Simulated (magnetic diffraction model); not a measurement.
# Solving a magnetic structure from powder neutron data: Fe4Bi12Pt

Space group Im-3 (no. 204), a = 9.4390 Å.

```csv
site,atom,x,y,z
24g,Bi,1/2,0.3403,0.1648
2a,Pt,0,0,0
8c,Fe,1/4,1/4,1/4
```

This is a made-up structure (elements placed in a structure type, unrelaxed), so the numbers test the method and describe no known phase.

Only Fe is taken to order (form factors of Fe2+); orders and moment sizes are assumed, and not adapted to the symmetry. Radiation: neutrons of λ = 2.52 Å, 5° to 85°; isotropic B of 0.48 Å² (Bi), 0.48 Å² (Pt) and 0.56 Å² (Fe). Simulated constant-wavelength pattern: nuclear and magnetic terms add, the magnetic one as |2.695 fm × Σ f S⊥ exp(2πi Q·r) exp(−B s²)|², summed over all Q at one angle with the factor 1/(sin²θ cos θ). For collinear order S is the moment m, which repeats by lattice and centring translations R with the sign exp(−2πi k·R). Free-ion form factors, Sears's scattering lengths of 1992, no absorption; a label names one of the reflections at its angle. The strongest nuclear line in the range is 100, and lines under 0.2 are left out.

Above the ordering temperature:

```csv
2θ (°),index,I
30.97,(2 0 0),10.8
44.37,(2 2 0),9.9
49.94,(3 1 0),100.0
55.09,(2 2 2),0.5
59.93,(3 2 1),57.7
64.55,(4 0 0),8.1
68.99,(3 3 0),5.1
73.31,(4 2 0),48.0
77.53,(3 3 2),7.5
81.68,(4 2 2),73.8
```

Below it (cell unchanged):

```tsv
2θ (°)	I
15.34	12.9
30.97	10.8
34.73	5.1
44.37	9.9
47.22	3.2
49.94	100.0
55.09	0.5
57.54	1.9
59.93	57.7
64.55	8.1
66.79	1.9
68.99	5.1
73.31	48.0
75.43	1.1
77.53	7.5
81.68	73.8
83.74	0.7
```

**Question.** Find the propagation vector, then choose among these models:
A. collinear moments along [010], 2.27 μB on Fe; signs + at (1/4, 1/4, 1/4), + at (1/4, 3/4, 1/4), − at (1/4, 1/4, 3/4), + at (3/4, 1/4, 1/4)
B. collinear moments along [010], 2.27 μB on Fe; signs + at (1/4, 1/4, 1/4), − at (1/4, 3/4, 1/4), − at (1/4, 1/4, 3/4), + at (3/4, 1/4, 1/4)
C. collinear moments along [110], 2.27 μB on Fe; signs + at (1/4, 1/4, 1/4), − at (1/4, 3/4, 1/4), − at (1/4, 1/4, 3/4), + at (3/4, 1/4, 1/4)
D. collinear moments along [110], 2.27 μB on Fe; signs + at (1/4, 1/4, 1/4), + at (1/4, 3/4, 1/4), − at (1/4, 1/4, 3/4), + at (3/4, 1/4, 1/4)

The new lines index as (0 0 1) at 15.34°, (2 0 1) at 34.73°, (2 2 1) at 47.22° and (2 0 3) at 57.54°, that is as H ± k with k = (1 0 0). The indices are whole but break the lattice centring, so the moments reverse under a centring translation, those with k·t a half-integer.

Magnetic intensity, observed (below minus above) and for each model:

| 2θ (°) | index | observed | A | B | C | D |
| --- | --- | --- | --- | --- | --- | --- |
| 15.34 | (0 0 1) | 12.9 | 12.9 | 6.5 | 6.5 | 12.9 |
| 26.74 | (1 1 1) | <0.2 | <0.2 | 2.6 | 2.6 | <0.2 |
| 34.73 | (2 0 1) | 5.1 | 5.1 | 4.2 | 4.2 | 5.1 |
| 47.22 | (2 2 1) | 3.2 | 3.2 | 2.5 | 2.5 | 3.2 |
| 52.56 | (3 1 1) | <0.2 | <0.2 | 1.5 | 1.5 | <0.2 |
| 57.54 | (2 0 3) | 1.9 | 1.9 | 1.1 | 1.1 | 1.9 |
| 66.79 | (4 0 1) | 1.9 | 1.9 | 1.5 | 1.5 | 1.9 |
| 71.16 | (3 3 1) | <0.2 | <0.2 | 0.6 | 0.6 | <0.2 |

Models A and D match alike on every line, so these data can't choose among them (such ties are often domains of one structure).

The structure used: k = (1 0 0), collinear moments along [010], 2.27 μB on Fe; signs + at (1/4, 1/4, 1/4), + at (1/4, 3/4, 1/4), − at (1/4, 1/4, 3/4), + at (3/4, 1/4, 1/4).

[Logs are printed without paths, hosts, clocks, repeated set-up lines and the standing remarks that a program may print on its own settings, such as how far it seeks lower states.]
